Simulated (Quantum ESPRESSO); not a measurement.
# NaMgF3 (Neighborite): zone-centre phonons

Aim: the zone-centre modes of NaMgF3 (Neighborite).

Calculated with Quantum ESPRESSO 7.5; DFT LDA, scalar-relativistic, plane waves, PseudoDojo norm-conserving pseudopotentials.

The database entry behind the starting cell lists a temperature of 1273 K, so it need not match the best structure at ambient conditions.

### Step 1. Starting point

Symmetry: Pm-3m, No. 221, cubic system. Conventional cell: a = 3.876 Å, b = 3.876 Å, c = 3.876 Å, α = 90.00°, β = 90.00°, γ = 90.00°. Na has 12 F at 2.74 Å nearest. Nearest to Mg lie 6 F at 1.94 Å. F has 2 Mg at 1.94 Å and 4 Na at 2.74 Å nearest. Farther neighbours and most contacts between anions are not listed.

### Step 2. A probe with smearing

Before anything dear is run, a loose run with smearing shows whether this is a metal and how far the cell is from rest.

The input, probe.in:

```
 &control
    calculation='scf',
    prefix='x',
    outdir='./tmp',
    pseudo_dir='./pseudo',
    tprnfor=.true.,
    tstress=.true.,
    verbosity='high',
 /
 &system
    ibrav=0,
    nat=5,
    ntyp=3,
    ecutwfc=97.0,
    occupations='smearing',
    smearing='gaussian',
    degauss=0.01,
 /
 &electrons
    conv_thr=1.0d-07,
    mixing_beta=0.7,
    electron_maxstep=100,
 /
ATOMIC_SPECIES
 Na     22.9898  Na.upf
 Mg     24.3050  Mg.upf
 F      18.9984  F.upf
CELL_PARAMETERS angstrom
     3.876000000    0.000000000    0.000000000
     0.000000000    3.876000000    0.000000000
     0.000000000    0.000000000    3.876000000
ATOMIC_POSITIONS crystal
 Na     0.000000000   0.000000000   0.000000000
 Mg     0.500000000   0.500000000   0.500000000
 F      0.500000000   0.500000000   0.000000000
 F      0.000000000   0.500000000   0.500000000
 F      0.500000000   0.000000000   0.500000000
K_POINTS automatic
 6 6 6 0 0 0
```

Run with:

```sh
OMP_NUM_THREADS=1 mpirun -n 4 pw.x -nk 4 -in probe.in > probe.out
```

The log of the run:

```text
[banners, grids, parts of the stress and lines that vanish by symmetry left out]
Program PWSCF v.7.5
     Message from routine setup:
     using ibrav=0 with symmetry is DISCOURAGED, use correct ibrav instead
[...]
kinetic-energy cutoff     =      97.0000  Ry
     charge density cutoff     =     388.0000  Ry
     scf convergence threshold =      1.0E-07
[...]
Exchange-correlation= SLA  PW   NOGX NOGC
                           (   1   4   0   0   0   0   0)
[...]
48 Sym. Ops., with inversion, found
[...]
(     0          1          0      )
                  (     0          0          1      )
[...]
(  0.0000000  1.0000000  0.0000000 )
                  (  0.0000000  0.0000000  1.0000000 )
[...]
(     0         -1          0      )
                  (     0          0          1      )
[...]
(  0.0000000  1.0000000  0.0000000 )
[...]
number of k points=    20  Gaussian smearing, width (Ry)=  0.0100
[...]
c_bands:  2 eigenvalues not converged
[...]
End of self-consistent calculation
[...]
the Fermi energy is     4.7428 ev
!    total energy              =    -357.92505484 Ry
[...]
convergence has been achieved in   7 iterations
[...]
atom    1 type  1   force =     0.00000000    0.00000000    0.00000000
     atom    2 type  2   force =     0.00000000    0.00000000    0.00000000
     atom    3 type  3   force =     0.00000000    0.00000000    0.00000000
     atom    4 type  3   force =     0.00000000    0.00000000    0.00000000
     atom    5 type  3   force =     0.00000000    0.00000000    0.00000000
[...]
Total force =     0.000000     Total SCF correction =     0.000000
[...]
total   stress  (Ry/bohr**3)                   (kbar)     P=      -28.79
[...]
XML data file, charge density, pseudopotentials, collected wavefunctions

   JOB DONE.
```

Wall time 7.4 s (4 MPI ranks of Arm Neoverse V2, shared host); 28 s of CPU time.

This step gave:

| Property | Result |
| --- | --- |
| volume per atom | 11.65 Å³ |
| pressure | -2.879 GPa |
| gap on the k-mesh | 5.915 eV |

A gap of 5.9 eV opens on this mesh, so the crystal is taken as an insulator; the start stands at -2.9 GPa.

### Step 3. Relaxing the cell and atoms

The relaxation runs at a cutoff a fifth above that of the response, since stress converges more slowly with the basis than frequencies do. Forces and stress are brought to rest with tight thresholds.

relax.in, as its differences from probe.in of step 2:

```diff
@@ -1,3 +1,3 @@
  &control
-    calculation='scf',
+    calculation='vc-relax',
     prefix='x',
@@ -7,3 +7,5 @@
     tstress=.true.,
-    verbosity='high',
+    forc_conv_thr=2.0d-05,
+    etot_conv_thr=1.0d-07,
+    nstep=40,
  /
@@ -13,11 +15,15 @@
     ntyp=3,
-    ecutwfc=97.0,
-    occupations='smearing',
-    smearing='gaussian',
-    degauss=0.01,
+    ecutwfc=116,
+    occupations='fixed',
+    nbnd=22,
  /
  &electrons
-    conv_thr=1.0d-07,
+    conv_thr=1.0d-11,
     mixing_beta=0.7,
     electron_maxstep=100,
+ /
+ &ions
+ /
+ &cell
+    press_conv_thr=0.2,
  /
```

Run with:

```sh
OMP_NUM_THREADS=1 mpirun -n 4 pw.x -nk 4 -in relax.in > relax.out
```

The log of the run:

```text
[banners, grids, parts of the stress and lines that vanish by symmetry left out]
[banner, memory and clock lines left out]
Program PWSCF v.7.5

[...]
kinetic-energy cutoff     =     116.0000  Ry
     charge density cutoff     =     464.0000  Ry
     scf convergence threshold =      1.0E-11
[...]
energy convergence thresh.=      1.0E-07
     force convergence thresh. =      2.0E-05
     press convergence thresh. =      2.0E-01
     Exchange-correlation= SLA  PW   NOGX NOGC
                           (   1   4   0   0   0   0   0)
[...]
48 Sym. Ops., with inversion, found
[...]
number of k points=    20
[...]
End of self-consistent calculation
[...]
highest occupied, lowest unoccupied level (ev):     1.5550    7.4700
!    total energy              =    -357.92511631 Ry
[...]
convergence has been achieved in  11 iterations
[...]
atom    1 type  1   force =     0.00000000    0.00000000    0.00000000
     atom    2 type  2   force =     0.00000000    0.00000000    0.00000000
     atom    3 type  3   force =     0.00000000    0.00000000    0.00000000
     atom    4 type  3   force =     0.00000000    0.00000000    0.00000000
     atom    5 type  3   force =     0.00000000    0.00000000    0.00000000
     Total force =     0.000000     Total SCF correction =     0.000000
[...]
total   stress  (Ry/bohr**3)                   (kbar)     P=      -28.47
[...]
number of bfgs steps    =   0
[...]
CELL_PARAMETERS (angstrom)
[...]
ATOMIC_POSITIONS (crystal)
Na               0.0000000000        0.0000000000        0.0000000000
Mg               0.5000000000        0.5000000000        0.5000000000
F                0.5000000000        0.5000000000        0.0000000000
F                0.0000000000        0.5000000000        0.5000000000
[...]
New effective cutoffs (rho, wfc):  468.11  117.13
[...]
End of self-consistent calculation
[...]
highest occupied, lowest unoccupied level (ev):     1.6845    7.6687
!    total energy              =    -357.92600664 Ry
[...]
convergence has been achieved in   7 iterations
[...]
atom    1 type  1   force =     0.00000000    0.00000000    0.00000000
     atom    2 type  2   force =     0.00000000    0.00000000    0.00000000
     atom    3 type  3   force =     0.00000000    0.00000000    0.00000000
     atom    4 type  3   force =     0.00000000    0.00000000    0.00000000
     atom    5 type  3   force =     0.00000000    0.00000000    0.00000000
     Total force =     0.000000     Total SCF correction =     0.000000
[...]
total   stress  (Ry/bohr**3)                   (kbar)     P=      -17.54
[...]
number of bfgs steps    =   1
[...]
CELL_PARAMETERS (angstrom)
[...]
ATOMIC_POSITIONS (crystal)
[...]
New effective cutoffs (rho, wfc):  475.01  118.86
[...]
End of self-consistent calculation
[...]
highest occupied, lowest unoccupied level (ev):     1.8843    7.9749
!    total energy              =    -357.92650751 Ry
[...]
convergence has been achieved in   9 iterations
[...]
atom    1 type  1   force =     0.00000000    0.00000000    0.00000000
     atom    2 type  2   force =     0.00000000    0.00000000    0.00000000
     atom    3 type  3   force =     0.00000000    0.00000000    0.00000000
     atom    4 type  3   force =     0.00000000    0.00000000    0.00000000
[...]
Total force =     0.000000     Total SCF correction =     0.000000
[...]
total   stress  (Ry/bohr**3)                   (kbar)     P=        0.37
[...]
number of bfgs steps    =   2
[...]
CELL_PARAMETERS (angstrom)
[...]
ATOMIC_POSITIONS (crystal)
[...]
New effective cutoffs (rho, wfc):  474.87  118.82
[...]
End of self-consistent calculation
[...]
highest occupied, lowest unoccupied level (ev):     1.8802    7.9685
!    total energy              =    -357.92650771 Ry
[...]
convergence has been achieved in   6 iterations
[...]
Total force =     0.000000     Total SCF correction =     0.000000
[...]
total   stress  (Ry/bohr**3)                   (kbar)     P=       -0.01
[...]
number of bfgs steps    =   3
[...]
small trust_radius: resetting bfgs history
[...]
CELL_PARAMETERS (angstrom)
[...]
ATOMIC_POSITIONS (crystal)
[...]
New effective cutoffs (rho, wfc):  474.87  118.82
[...]
End of self-consistent calculation
[...]
highest occupied, lowest unoccupied level (ev):     1.8802    7.9686
!    total energy              =    -357.92650771 Ry
[...]
convergence has been achieved in   3 iterations
[...]
atom    3 type  3   force =     0.00000000    0.00000000    0.00000000
     atom    4 type  3   force =     0.00000000    0.00000000    0.00000000
     atom    5 type  3   force =     0.00000000    0.00000000    0.00000000
     Total force =     0.000000     Total SCF correction =     0.000000
[...]
total   stress  (Ry/bohr**3)                   (kbar)     P=       -0.01
[...]
bfgs converged in   5 scf cycles and   4 bfgs steps
[...]
End of BFGS Geometry Optimization
     Final enthalpy           =    -357.9265077141 Ry
     File ./tmp/x.bfgs deleted, as requested
[...]
CELL_PARAMETERS (angstrom)
[...]
ATOMIC_POSITIONS (crystal)
[...]
F                0.0000000000        0.5000000000        0.5000000000
F                0.5000000000        0.0000000000        0.5000000000
[...]
Final scf calculation at the relaxed structure.
[...]
kinetic-energy cutoff     =     116.0000  Ry
     charge density cutoff     =     464.0000  Ry
     scf convergence threshold =      1.0E-13
[...]
press convergence thresh. =      2.0E-01
     Exchange-correlation= SLA  PW   NOGX NOGC
                           (   1   4   0   0   0   0   0)
[...]
48 Sym. Ops., with inversion, found
[...]
number of k points=    20
[...]
c_bands:  1 eigenvalues not converged
[...]
End of self-consistent calculation
[...]
highest occupied, lowest unoccupied level (ev):     1.8802    7.9686
!    total energy              =    -357.92649968 Ry
[...]
convergence has been achieved in  13 iterations
[...]
atom    1 type  1   force =     0.00000000    0.00000000    0.00000000
     atom    2 type  2   force =     0.00000000    0.00000000    0.00000000
     atom    3 type  3   force =     0.00000000    0.00000000    0.00000000
     atom    4 type  3   force =     0.00000000    0.00000000    0.00000000
     atom    5 type  3   force =     0.00000000    0.00000000    0.00000000
     Total force =     0.000000     Total SCF correction =     0.000000
[...]
total   stress  (Ry/bohr**3)                   (kbar)     P=        0.03
[...]
XML data file, charge density, pseudopotentials, collected wavefunctions
```

The job ended after 67 s (4 MPI ranks).

The steps of the relaxation:

```
step  energy less that of the first step (eV)  largest force (eV/Å)  pressure (GPa)  volume (Å³)
   1                                   0.0000                0.0000           -2.85        58.23
   2                                  -0.0121                0.0000           -1.75        57.39
   3                                  -0.0189                0.0000            0.04        56.14
   4                                  -0.0189                0.0000            0.00        56.17
   5                                  -0.0189                0.0000            0.00        56.17
   6                                  -0.0188                0.0000            0.00        56.17
```

```
conventional cell, symmetrised  before  after  change
                         a (Å)   3.876  3.830  -1.2 %
                         b (Å)   3.876  3.830  -1.2 %
                         c (Å)   3.876  3.830  -1.2 %
              volume (Å³/atom)   11.65  11.23  -3.5 %
```

The last row of the table of steps is pw.x's closing run on a basis chosen anew for the final cell, so its energy can jump.

Numbers from this step:

```yaml
volume_per_atom: 11.23 Å³
pressure: 0.003000 GPa
gap_on_the_k_mesh: 6.088 eV
```

The volume changes by -3.5 % from the cell with which this run began.

### Step 4. Ground state

Perturbation theory inherits every error of the wavefunctions, so the threshold is set near the limit of the arithmetic. With a gap, occupations are fixed, which also allows the response to an electric field.

The input, scf.in:

```
 &control
    calculation='scf',
    prefix='x',
    outdir='./tmp',
    pseudo_dir='./pseudo',
    tprnfor=.true.,
    tstress=.true.,
 /
 &system
    ibrav=0,
    nat=5,
    ntyp=3,
    ecutwfc=97.0,
    occupations='fixed',
    nbnd=22,
 /
 &electrons
    conv_thr=1.0d-12,
    mixing_beta=0.7,
    electron_maxstep=100,
 /
ATOMIC_SPECIES
 Na     22.9898  Na.upf
 Mg     24.3050  Mg.upf
 F      18.9984  F.upf
CELL_PARAMETERS angstrom
     3.829684360    0.000000000    0.000000000
     0.000000000    3.829684360    0.000000000
     0.000000000    0.000000000    3.829684360
ATOMIC_POSITIONS crystal
 Na     0.000000000   0.000000000   0.000000000
 Mg     0.500000000   0.500000000   0.500000000
 F      0.500000000   0.500000000   0.000000000
 F      0.000000000   0.500000000   0.500000000
 F      0.500000000   0.000000000   0.500000000
K_POINTS automatic
 8 8 8 0 0 0
```

Run with:

```sh
OMP_NUM_THREADS=1 mpirun -n 4 pw.x -nk 4 -in scf.in > scf.out
```

The log of the run:

```text
[banners, grids, parts of the stress and lines that vanish by symmetry left out]
[banner, memory and clock lines left out]
Program PWSCF v.7.5

[...]
kinetic-energy cutoff     =      97.0000  Ry
     charge density cutoff     =     388.0000  Ry
     scf convergence threshold =      1.0E-12
[...]
Exchange-correlation= SLA  PW   NOGX NOGC
                           (   1   4   0   0   0   0   0)
[...]
48 Sym. Ops., with inversion, found
[...]
number of k points=    35
[...]
End of self-consistent calculation
[...]
highest occupied, lowest unoccupied level (ev):     1.8802    7.9686
!    total energy              =    -357.92643795 Ry
[...]
convergence has been achieved in  13 iterations
[...]
atom    1 type  1   force =     0.00000000    0.00000000    0.00000000
     atom    2 type  2   force =     0.00000000    0.00000000    0.00000000
     atom    3 type  3   force =     0.00000000    0.00000000    0.00000000
     atom    4 type  3   force =     0.00000000    0.00000000    0.00000000
     atom    5 type  3   force =     0.00000000    0.00000000    0.00000000
     Total force =     0.000000     Total SCF correction =     0.000000
[...]
total   stress  (Ry/bohr**3)                   (kbar)     P=       -0.13
[...]
XML data file, charge density, pseudopotentials, collected wavefunctions
```

The job ended after 17 s (4 MPI ranks; 70 s of CPU time).

Numbers from this step:

* pressure: -0.01300 GPa

The cell stands at -0.013 GPa, close enough for phonons.

(Continued in part 2 of 4.)

[Host names and launcher messages were left out of these logs when they were recorded.]

[Logs are printed without paths, hosts, clocks, repeated set-up lines and the standing remarks that a program may print on its own settings, such as how far it seeks lower states.]

[Hosts, paths, dates, database ids (printed as entryN), source tags and the programs' standing remarks are cut or masked in the printed files.]
